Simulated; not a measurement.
**Lu/ZrS2/Pb: conductance against the thickness of the layer**

How fast does the current through Lu/ZrS2/Pb fall with each added layer? The lower electrode is Lu hcp(0001), the upper one Pb fcc(111); the barrier is ZrS2 1T layers (two layers in the relaxed core). In the first transport cell, after relaxation, the nearest pair of electrode and barrier is Lu–S at 2.78 Å, at a slant, at the lower face and Pb–S at 3.60 Å, at a slant, too long for a bond, at the upper one. A gap without bonds adds to the barrier. All share a net of side 3.67 Å, which strains the lower electrode by +4.3 %, the upper one by +3.2 % and the barrier by +0.0 %, against typed lattice constants near PBE's. The first steps treat the bulk electrodes alone.

Program: an electronic-structure code. Level of theory: PBE+D3(BJ) DFT, plane waves, PAW files, in the first sound run; inputs show where later runs differ. Results are calculated unless marked as measured.

## Step 1: Starting point

Symmetry: P6_3/mmc, No. 194, hexagonal system. Conventional cell: a = 3.670 Å, b = 3.670 Å, c = 5.307 Å, α = 90.00°, β = 90.00°, γ = 120.00°. Nearest to Lu lie 12 Lu at 3.40 to 3.67 Å.

## Step 2: Layer spacing of the electrode, 2 atoms, electrode Lu hcp(0001)

The electrode is held to the junction's net and relaxed along the normal; its spacing is used for the ideal lead layers.

Contents of input.yaml:

```yaml
crystal:
  lattice:
    - [3.67, 0.0, 0.0]
    - [-1.835, 3.1783132319, 0.0]
    - [0.0, 0.0, 5.3068323864]
  atoms:
    - { symbol: Lu, position: [0.0, 0.0, 0.0] }
    - { symbol: Lu, position: [0.3333333333, 0.6666666667, 0.5] }
kpoints:
  mp_grid: { grid: [12, 12, 6] }
scf:
  occupations: { method: fermi_dirac, width: 0.1 }
  max_iter: 150
hamiltonian:
  xc: pbe
  dispersion: d3bj
relax:
  f_tol: 0.01
  max_steps: 40
  cell: { fix: [a, b, angles] }
```

Command:

```bash
$ dft run input.yaml --threads 4 --pin off --max-ram 10240MiB --backend cpu --events-out ev --progress --plain --runs-dir out
```

Numbers of over 12 decimals in the logs are rounded to 6 here.

The log of the run:

```text
band count auto-derived: 31 (N_el = 50.0; filled up to band 25; 30 by the electrons, moments and atoms)
Engine: dft, aarch64-unknown-linux-gnu
Pseudopotentials: kind: paw
Pseudopotential: Lu, paw, valence charge 25, recommended cutoff 420 eV (normal), Lu.paw
Functional definition: PBE
  parameter kappa = 0.804
  parameter beta = 0.066725
  exchange = pbe_x(kappa = kappa, mu = beta*pi^2/3)
  correlation = pbe_c(beta = beta)
Crystal: 2 atoms, lattice volume = 61.901 Å³
Basis set: ecut = 420 eV, 1193 PW (Γ), exchange–correlation on 50×50×72 points (8 copies of the dense FFT grid, shifted against one another)
Bands: 31, of which v1, the nominal top of the filled ones, is band 25 counted from 1 (24 counted from 0)
Symmetry: 24 space group operations
Space group: P63/mmc (ITA 194), of the structure as read, at distance tolerance 4.0e-5 Å
k-points: 76 of 864
Non-local potential: Lu, projectors of the file, l = 0: 3, l = 1: 2, l = 2: 2, l = 3: 3
PAW form: soft (Blöchl's): semilocal exchange-correlation on the pseudo side does not see the compensation charge
PAW one-centre angular grid: Lu, 590 points (default); XC on 64 Gauss nodes
Initial density: superposition of atomic densities (neutral atoms: chi_scale 0, normalization atom), corrected by the library's trained network
Initial wavefunctions: pseudopotential atomic-orbital guess
Functional: x = pbe(κ = 0.804, μ = 0.219515), c = pbe(β = 0.066725)
SCF iter   1: F=—  HF=-29465.495710 eV  |F-HF|=—  |Δ(HF+E_count)|=         —  Δρ=1.78e-3  dr2=1.19e-3  ethr=1.77e-3  ⟨swp⟩=5.2  Hψ=10024  notcnv=0
preconditioner: auto → Kerker (q_TF=auto, 2.633 Å⁻¹)  [metal: Δε(μ)=0.009 eV  Ē_g=12.676 eV  σ=0.100 eV  W_gap=0.02  n_scr=22 (ndim 8)  ℏωp=32.0 eV  f_vac=0.000  D(μ)=3.38/eV (n_scr^D=34)]
SCF iter   2: F=—  HF=-29465.490806 eV  |F-HF|=—  |Δ(HF+E_count)|=   4.90e-3  Δρ=1.91e-3  dr2=1.60e-3  ethr=2.37e-6  ⟨swp⟩=3.5  Hψ=7045  notcnv=0
SCF iter   3: F=—  HF=-29465.488846 eV  |F-HF|=—  |Δ(HF+E_count)|=   1.96e-3  Δρ=9.88e-4  dr2=4.79e-4  ethr=2.37e-6  ⟨swp⟩=3.0  Hψ=5291  notcnv=0
SCF iter   4: F=—  HF=-29465.488746 eV  |F-HF|=—  |Δ(HF+E_count)|=   1.00e-4  Δρ=3.74e-4  dr2=8.02e-5  ethr=9.57e-7  ⟨swp⟩=2.4  Hψ=4967  notcnv=0
SCF iter   5: F=—  HF=-29465.488739 eV  |F-HF|=—  |Δ(HF+E_count)|=   7.20e-6  Δρ=8.92e-5  dr2=4.85e-6  ethr=1.60e-7  ⟨swp⟩=2.2  Hψ=4226  notcnv=0
SCF iter   6: F=—  HF=-29465.488740 eV  |F-HF|=—  |Δ(HF+E_count)|=   8.82e-7  Δρ=1.66e-5  dr2=1.13e-7  ethr=9.69e-9  ⟨swp⟩=2.4  Hψ=4003  notcnv=0
SCF iter   7: F=—  HF=-29465.488739 eV  |F-HF|=—  |Δ(HF+E_count)|=   1.33e-6  Δρ=1.14e-5  dr2=3.01e-8  ethr=2.00e-10  ⟨swp⟩=6.7  Hψ=13039  notcnv=0
SCF iter   8: F=—  HF=-29465.488738 eV  |F-HF|=—  |Δ(HF+E_count)|=   4.09e-7  Δρ=4.67e-6  dr2=3.74e-9  ethr=6.02e-11  ⟨swp⟩=6.1  Hψ=11692  notcnv=0
SCF iter   9: F=-29465.488738 eV  HF=-29465.488738 eV  |F-HF|=0.00e0  |Δ(HF+E_count)|=   3.72e-8  Δρ=6.51e-7  dr2=8.40e-11  ethr=7.48e-12  ⟨swp⟩=5.8  Hψ=10860  notcnv=0
SCF 1 converged in 9 iterations: F = -29465.488738 eV  dr2 = 8.40e-11
  greatest PAW one-centre occupation: 0.998 electrons in one spin orbital (limit 2), on the Lu atom at site 1 (counted from 0), in its partial waves of l = 0
relax step   1: F+E_penalty+E_count = -29465.48873837 eV  Δ(F+E_penalty+E_count) = +0.000e0 eV  max|allowed force component| = 5.782e-17 eV/Å  Δτ_max = 0.0000 Å  P = -4.150 GPa  Ω = 61.901 Å³  fix = [a, b, alpha, beta, gamma]  reactions: a -5.863, b -5.863 GPa  (9 SCF iters, dr2 threshold 1.00e-7 eV, accepted)
Crystal: 2 atoms, lattice volume = 61.411 Å³
Initial density: handed on by an earlier stage of this run
Initial wavefunctions: those handed on with the density
iter 1 solved again at ethr=5.75e-7 eV; its pass at ethr=3.10e-3 eV (dr2=2.88e-4 eV) is discarded
SCF iter   1: F=—  HF=-29465.490046 eV  |F-HF|=—  |Δ(HF+E_count)|=         —  Δρ=2.97e-4  dr2=2.92e-5  ethr=5.75e-7  ⟨swp⟩=4.1  Hψ=16946  notcnv=0
preconditioner: auto → Kerker (q_TF=auto, 2.636 Å⁻¹)  [metal: Δε(μ)=0.027 eV  Ē_g=12.689 eV  σ=0.100 eV  W_gap=0.07  n_scr=22 (ndim 8)  ℏωp=32.1 eV  f_vac=0.000  D(μ)=3.34/eV (n_scr^D=34)]
SCF iter   2: F=—  HF=-29465.490037 eV  |F-HF|=—  |Δ(HF+E_count)|=   8.65e-6  Δρ=1.36e-4  dr2=8.79e-6  ethr=5.85e-8  ⟨swp⟩=2.6  Hψ=5263  notcnv=0
SCF iter   3: F=—  HF=-29465.490035 eV  |F-HF|=—  |Δ(HF+E_count)|=   1.73e-6  Δρ=1.15e-4  dr2=5.69e-6  ethr=1.76e-8  ⟨swp⟩=2.9  Hψ=5038  notcnv=0
SCF iter   4: F=—  HF=-29465.490035 eV  |F-HF|=—  |Δ(HF+E_count)|=   5.84e-8  Δρ=3.99e-5  dr2=1.01e-6  ethr=1.14e-8  ⟨swp⟩=2.5  Hψ=4208  notcnv=0
SCF iter   5: F=-29465.490035 eV  HF=-29465.490035 eV  |F-HF|=1.99e-8  |Δ(HF+E_count)|=   3.00e-8  Δρ=1.25e-5  dr2=6.54e-8  ethr=4.00e-10  ⟨swp⟩=5.9  Hψ=13985  notcnv=0
SCF 2 converged in 5 iterations: F = -29465.490035 eV  dr2 = 6.54e-8
relax step   2: F+E_penalty+E_count = -29465.49003531 eV  Δ(F+E_penalty+E_count) = -1.297e-3 eV  max|allowed force component| = 1.735e-16 eV/Å  Δτ_max = 0.0000 Å  P = -3.858 GPa  Ω = 61.411 Å³  energy of the carried Pulay correction = +1.238e-4 eV  fix = [a, b, alpha, beta, gamma]  reactions: a -5.766, b -5.766 GPa  (5 SCF iters, dr2 threshold 2.00e-7 eV, accepted)
Initial wavefunctions: pseudopotential atomic-orbital guess (no wavefunctions were taken with the density)
iter 1 solved again at ethr=5.36e-8 eV; its pass at ethr=3.10e-3 eV (dr2=2.68e-5 eV) is discarded
SCF iter   1: F=—  HF=-29465.489923 eV  |F-HF|=—  |Δ(HF+E_count)|=         —  Δρ=1.61e-5  dr2=8.28e-8  ethr=5.36e-8  ⟨swp⟩=6.2  Hψ=21070  notcnv=0
preconditioner: auto → Kerker (q_TF=auto, 2.636 Å⁻¹)  [metal: Δε(μ)=0.026 eV  Ē_g=12.694 eV  σ=0.100 eV  W_gap=0.07  n_scr=22 (ndim 8)  ℏωp=32.1 eV  f_vac=0.000  D(μ)=3.34/eV (n_scr^D=34)]
SCF iter   2: F=—  HF=-29465.489920 eV  |F-HF|=—  |Δ(HF+E_count)|=   3.51e-6  Δρ=1.09e-5  dr2=4.59e-8  ethr=1.66e-10  ⟨swp⟩=3.3  Hψ=5926  notcnv=0
SCF iter   3: F=—  HF=-29465.489920 eV  |F-HF|=—  |Δ(HF+E_count)|=   1.20e-8  Δρ=3.63e-6  dr2=7.57e-9  ethr=9.18e-11  ⟨swp⟩=2.8  Hψ=5375  notcnv=0
SCF iter   4: F=—  HF=-29465.489920 eV  |F-HF|=—  |Δ(HF+E_count)|=   1.39e-8  Δρ=1.48e-6  dr2=1.47e-9  ethr=1.51e-11  ⟨swp⟩=3.1  Hψ=5246  notcnv=0
SCF iter   5: F=—  HF=-29465.489920 eV  |F-HF|=—  |Δ(HF+E_count)|=  4.69e-10  Δρ=6.75e-7  dr2=3.09e-10  ethr=2.94e-12  ⟨swp⟩=3.0  Hψ=4408  notcnv=0
SCF iter   6: F=—  HF=-29465.489920 eV  |F-HF|=—  |Δ(HF+E_count)|=  6.18e-11  Δρ=1.49e-7  dr2=1.55e-11  ethr=1.00e-12  ⟨swp⟩=7.6  Hψ=17880  notcnv=0
SCF iter   7: F=-29465.489920 eV  HF=-29465.489920 eV  |F-HF|=0.00e0  |Δ(HF+E_count)|=  7.28e-12  Δρ=4.85e-8  dr2=5.99e-13  ethr=1.00e-12  ⟨swp⟩=7.8  Hψ=14910  notcnv=0
SCF 3 converged in 7 iterations: F = -29465.489920 eV  dr2 = 5.99e-13
relax step   3: F+E_penalty+E_count = -29465.48991972 eV  Δ(F+E_penalty+E_count) = +1.156e-4 eV  max|allowed force component| = 1.827e-16 eV/Å  Δτ_max = 0.0000 Å  P = -3.859 GPa  Ω = 61.411 Å³  fix = [a, b, alpha, beta, gamma]  reactions: a -5.767, b -5.767 GPa  stress off target by 4.33e-2 GPa on what of the cell is left free  SCF on the basis re-selected at this cell (its energy is not comparable with the rows above)  (7 SCF iters)
basis re-selected at this cell: Δ(F+E_penalty+E_count) = +1.156e-4 eV, ΔP = -0.001 GPa vs the last step (what re-selecting the basis moved, of the pressure what is left beyond the Pulay correction that the steps carried, after the strain that the cell walked since its last selection, with what the two solves' SCF thresholds leave and, on support functions, any second-order correction that the steps lacked; it is no m [...]
SCF converged after 7 iterations
Free energy (F): -29465.489920 eV
Harris-Foulkes:  -29465.489920 eV  (|F-HF|=0.00e0)
Internal energy: -29465.382946 eV  (E = F + TS)
E sigma→0 (E₀):  -29465.436433 eV
Entropy (-TS):   -0.106973 eV (-53.487 meV/atom)
Fermi energy:    12.876853 eV
--- Per-component energies (eV) ---
  E_band       = -53.739988
  E_kinetic    = 833.217626
  E_local      = -13738.325212  (includes V_loc(G=0)·N_el)
  E_nonlocal   = 1153.458130
  E_hartree    = 5753.434899
  E_xc         = -434.473748
  E_vxc        = -514.020698  (∫ρ·V_xc dr)
  E_paw        = -14748.452342  (= ΣΔE_a)
  E_vpaw       = 705.060320  (= ΣTr[D̂ρ^β])
  E_aug_tail   = 0.000070  (compensation charges beyond the density's cutoff)
  E_ewald      = -8283.572602
  E_disp       = -0.669768  (pairwise vdW)
  E_smearing   = -0.106973  (= −TS)
  E_closure    = -0.000000  (closes the sum)
  Σ components = -29465.489920   (vs F -29465.489920, Δ=0.00e0)
--- Forces (eV/Å), atoms counted from 1 ---
  atom   1  Lu    -0.00000000     0.00000000     0.00000000
  atom   2  Lu    -0.00000000    -0.00000000    -0.00000000
  max |Σ_I F_I| component: 1.85e-17 eV/Å
--- Stress (GPa, compression-positive) ---
       -5.766763      -0.000000      -0.000000
       -0.000000      -5.766763      -0.000000
       -0.000000      -0.000000      -0.043321
  P = ⅓ Tr σ = -3.8589 GPa (-38.589 kbar)
--- Relaxed structure (2 steps of the walk, 2 accepted, 1 SCFs on fresh bases) ---
  F+E_penalty+E_count = -29465.48991972 eV   max|allowed force component| = 1.827e-16 eV/Å   (the final SCF, on the basis selected at the relaxed cell)
  cell:  # Å, volume = 61.4115 Å³
    - [3.670000, 0, 0]
    - [-1.835000, 3.178313, 0]
    - [0, 0, 5.264859]
  atoms:
    - { symbol: Lu, position: [9.251858539620026e-18, -5.0885221963063393e-17, 0] }
    - { symbol: Lu, position: [0.333333, 0.666667, 0.5] }
```

It took 7.3 s on 4 threads of Arm Neoverse V1, shared host; peak memory 0.44 GiB; 28 s of CPU time.

The steps of the relaxation:

| step | energy less that of the first step (eV) | largest force component (eV/Å) | pressure (GPa) | volume (Å³) |
| --- | --- | --- | --- | --- |
| 1 | 0.0000 | 0.0000 | -4.15 | 61.90 |
| 2 | -0.0013 | 0.0000 | -3.86 | 61.41 |
| 3* | -0.0012 | 0.0000 | -3.86 | 61.41 |

Relaxation steps marked * repeat the geometry before them on a plane-wave basis chosen anew for their cell, so energy and pressure can jump there.

Forces are held to the 24 operations that the run works with; a distortion that breaks them can't arise in this run.

| conventional cell, symmetrised | before | after | change |
| --- | --- | --- | --- |
| a (Å) | 3.670 | 3.670 | +0.0 % |
| b (Å) | 3.670 | 3.670 | +0.0 % |
| c (Å) | 5.307 | 5.265 | -0.8 % |
| volume (Å³/atom) | 30.95 | 30.71 | -0.8 % |

The relaxed structure:

```cif
data_structure
_symmetry_space_group_name_H-M 'P 1'
_symmetry_Int_Tables_number 1
_cell_length_a 3.6700
_cell_length_b 3.6700
_cell_length_c 5.2649
_cell_angle_alpha 90.000
_cell_angle_beta 90.000
_cell_angle_gamma 120.000
_cell_volume 61.41
loop_
_atom_site_label
_atom_site_type_symbol
_atom_site_fract_x
_atom_site_fract_y
_atom_site_fract_z
_atom_site_occupancy
Lu1 Lu 0.00000 0.00000 0.00000 1
Lu2 Lu 0.33333 0.66667 0.50000 1
```

Numbers from this step:

```yaml
free_energy: -29465.4899 eV
fermi_energy: 12.88 eV
pressure: -3.859 GPa
```

## Step 3: The strained electrode, 3 atoms, electrode Pb fcc(111)

System of this step: Pb. The structure is trigonal, space group R-3m (No. 166). Conventional cell: a = 3.670 Å, b = 3.670 Å, c = 8.518 Å, α = 90.00°, β = 90.00°, γ = 120.00°. Nearest to Pb lie 12 Pb at 3.54 to 3.67 Å.

The electrode is held to the junction's net and relaxed along the normal; its spacing is used for the ideal lead layers.

input.yaml, the sections that differ from step 2:

```yaml
crystal:
  lattice:
    - [3.67, 0.0, 0.0]
    - [-1.835, 3.1783132319, 0.0]
    - [0.0, 0.0, 8.5180273063]
  atoms:
    - { symbol: Pb, position: [0.0, 0.0, 0.0] }
    - { symbol: Pb, position: [0.3333333333, 0.6666666667, 0.3333333333] }
    - { symbol: Pb, position: [0.6666666667, 0.3333333333, 0.6666666667] }
kpoints:
  mp_grid: { grid: [12, 12, 4] }
# scf, hamiltonian, relax: as in step 2
```

The log of the run:

```text
[...]
Crystal: 3 atoms, lattice volume = 99.358 Å³
Basis set: ecut = 420 eV, 1949 PW (Γ), exchange–correlation on 50×50×120 points (8 copies of the dense FFT grid, shifted against one another)
Bands: 26, of which v1, the nominal top of the filled ones, is band 21 counted from 1 (20 counted from 0)
Symmetry: 36 space group operations
[...]
k-points: 69 of 576
[...]
SCF iter   1: F=—  HF=-35720.387858 eV  |F-HF|=—  |Δ(HF+E_count)|=         —  Δρ=5.27e-4  dr2=2.32e-4  ethr=1.77e-3  ⟨swp⟩=6.2  Hψ=8188  notcnv=0
[...]
SCF iter   6: F=-35720.385472 eV  HF=-35720.385472 eV  |F-HF|=1.24e-8  |Δ(HF+E_count)|=   6.24e-8  Δρ=4.08e-6  dr2=1.53e-8  ethr=2.38e-10  ⟨swp⟩=4.0  Hψ=6305  notcnv=0
SCF 1 converged in 6 iterations: F = -35720.385472 eV  dr2 = 1.53e-8
[...]
relax step   1: F+E_penalty+E_count = -35720.38547246 eV  Δ(F+E_penalty+E_count) = +0.000e0 eV  max|allowed force component| = 6.066e-26 eV/Å  Δτ_max = 0.0000 Å  P = -2.958 GPa  Ω = 99.358 Å³  fix = [a, b, alpha, beta, gamma]  reactions: a -3.331, b -3.331 GPa  (6 SCF iters, dr2 threshold 1.00e-7 eV, accepted)
Crystal: 3 atoms, lattice volume = 96.827 Å³
Basis set: ecut = 420 eV, 1911 PW (Γ), exchange–correlation on 50×50×120 points (8 copies of the dense FFT grid, shifted against one another)
[...]
SCF iter   4: F=-35720.407224 eV  HF=-35720.407223 eV  |F-HF|=1.25e-7  |Δ(HF+E_count)|=   3.30e-7  Δρ=1.70e-5  dr2=2.63e-7  ethr=7.14e-10  ⟨swp⟩=3.4  Hψ=7135  notcnv=0
SCF 2 converged in 4 iterations: F = -35720.407224 eV  dr2 = 2.63e-7
relax step   2: F+E_penalty+E_count = -35720.40722358 eV  Δ(F+E_penalty+E_count) = -2.175e-2 eV  max|allowed force component| = 2.640e-26 eV/Å  Δτ_max = 0.0000 Å  P = -2.005 GPa  Ω = 96.827 Å³  energy of the carried Pulay correction = +3.429e-4 eV  fix = [a, b, alpha, beta, gamma]  reactions: a -2.791, b -2.791 GPa  (4 SCF iters, dr2 threshold 3.00e-7 eV, accepted)
Crystal: 3 atoms, lattice volume = 96.208 Å³
Basis set: ecut = 420 eV, 1863 PW (Γ), exchange–correlation on 50×50×120 points (8 copies of the dense FFT grid, shifted against one another)
[...]
SCF iter   4: F=-35720.408054 eV  HF=-35720.408054 eV  |F-HF|=7.18e-9  |Δ(HF+E_count)|=   2.98e-9  Δρ=4.23e-6  dr2=1.75e-8  ethr=7.14e-10  ⟨swp⟩=4.1  Hψ=5404  notcnv=0
SCF 3 converged in 4 iterations: F = -35720.408054 eV  dr2 = 1.75e-8
relax step   3: F+E_penalty+E_count = -35720.40805414 eV  Δ(F+E_penalty+E_count) = -8.306e-4 eV  max|allowed force component| = 8.831e-27 eV/Å  Δτ_max = 0.0000 Å  P = -1.736 GPa  Ω = 96.208 Å³  energy of the carried Pulay correction = +4.292e-4 eV  fix = [a, b, alpha, beta, gamma]  reactions: a -2.630, b -2.630 GPa  (4 SCF iters, dr2 threshold 3.00e-7 eV, accepted)
[...]
relax step   4: F+E_penalty+E_count = -35720.40805569 eV  Δ(F+E_penalty+E_count) = -1.547e-6 eV  max|allowed force component| = 1.059e-26 eV/Å  Δτ_max = 0.0000 Å  P = -1.766 GPa  Ω = 96.275 Å³  energy of the carried Pulay correction = +4.198e-4 eV  fix = [a, b, alpha, beta, gamma]  reactions: a -2.648, b -2.648 GPa  (3 SCF iters, dr2 threshold 7.01e-9 eV, accepted)
[...]
SCF iter   5: F=-35720.407668 eV  HF=-35720.407668 eV  |F-HF|=7.28e-12  |Δ(HF+E_count)|=    0.00e0  Δρ=1.03e-7  dr2=8.20e-12  ethr=1.00e-12  ⟨swp⟩=5.9  Hψ=8135  notcnv=0
SCF 5 converged in 5 iterations: F = -35720.407668 eV  dr2 = 8.20e-12
relax step   5: F+E_penalty+E_count = -35720.40766809 eV  Δ(F+E_penalty+E_count) = +3.876e-4 eV  max|allowed force component| = 3.964e-28 eV/Å  Δτ_max = 0.0000 Å  P = -1.768 GPa  Ω = 96.275 Å³  fix = [a, b, alpha, beta, gamma]  reactions: a -2.649, b -2.649 GPa  stress off target by 4.96e-3 GPa on what of the cell is left free  SCF on the basis re-selected at this cell (its energy is not comparable with the rows above)  (5 SCF iters)
[...]
SCF converged after 5 iterations
Free energy (F): -35720.407668 eV
[...]
Internal energy: -35720.358601 eV  (E = F + TS)
E sigma→0 (E₀):  -35720.383134 eV
Entropy (-TS):   -0.049068 eV (-16.356 meV/atom)
Fermi energy:    10.094819 eV
[...]
--- Stress (GPa, compression-positive) ---
       -2.649111       0.000000      -0.000000
       -0.000000      -2.649111       0.000000
       -0.000000       0.000000      -0.004963
  P = ⅓ Tr σ = -1.7677 GPa (-17.677 kbar)
--- Relaxed structure (4 steps of the walk, 4 accepted, 1 SCFs on fresh bases) ---
[...]
cell:  # Å, volume = 96.2751 Å³
    - [3.670000, 0, 0]
    - [-1.835000, 3.178313, 0]
    - [0, 0, 8.253748]
  atoms:
    - { symbol: Pb, position: [0, 0, 0.0] }
    - { symbol: Pb, position: [0.333333, 0.666667, 0.333333] }
    - { symbol: Pb, position: [0.666667, 0.333333, 0.666667] }
```

Elapsed: 9.1 s, on 4 threads; peak memory 0.48 GiB; 35 s of CPU time.

The steps of the relaxation:

| step | energy less that of the first step (eV) | largest force component (eV/Å) | pressure (GPa) | volume (Å³) |
| --- | --- | --- | --- | --- |
| 1 | 0.0000 | 0.0000 | -2.96 | 99.36 |
| 2 | -0.0218 | 0.0000 | -2.01 | 96.83 |
| 3 | -0.0226 | 0.0000 | -1.74 | 96.21 |
| 4 | -0.0226 | 0.0000 | -1.77 | 96.28 |
| 5* | -0.0222 | 0.0000 | -1.77 | 96.28 |

Relaxation steps marked * repeat the geometry before them on a plane-wave basis chosen anew for their cell, so energy and pressure can jump there.

The run keeps the 36 symmetry operations that it works with, so distortions that break them were not tested.

| conventional cell, symmetrised | before | after | change |
| --- | --- | --- | --- |
| a (Å) | 3.670 | 3.670 | +0.0 % |
| b (Å) | 3.670 | 3.670 | +0.0 % |
| c (Å) | 8.518 | 8.254 | -3.1 % |
| volume (Å³/atom) | 33.12 | 32.09 | -3.1 % |

Final coordinates:

```
Pb
1.0
     3.67000    0.00000    0.00000
    -1.83500    3.17831    0.00000
     0.00000    0.00000    8.25375
Pb
3
Direct
  0.00000 0.00000 0.00000
  0.33333 0.66667 0.33333
  0.66667 0.33333 0.66667
```

Numbers from this step:

```yaml
free_energy: -35720.4077 eV
fermi_energy: 10.09 eV
pressure: -1.768 GPa
```

The cell shrank by 3.1 % in volume.

[end of part 1 of 5]

[Logs are printed without paths, hosts, clocks, repeated set-up lines and the standing remarks that a program may print on its own settings, such as how far it seeks lower states.]

[Hosts, paths, dates, database ids (printed as entryN), source tags and the programs' standing remarks are cut or masked in the printed files.]
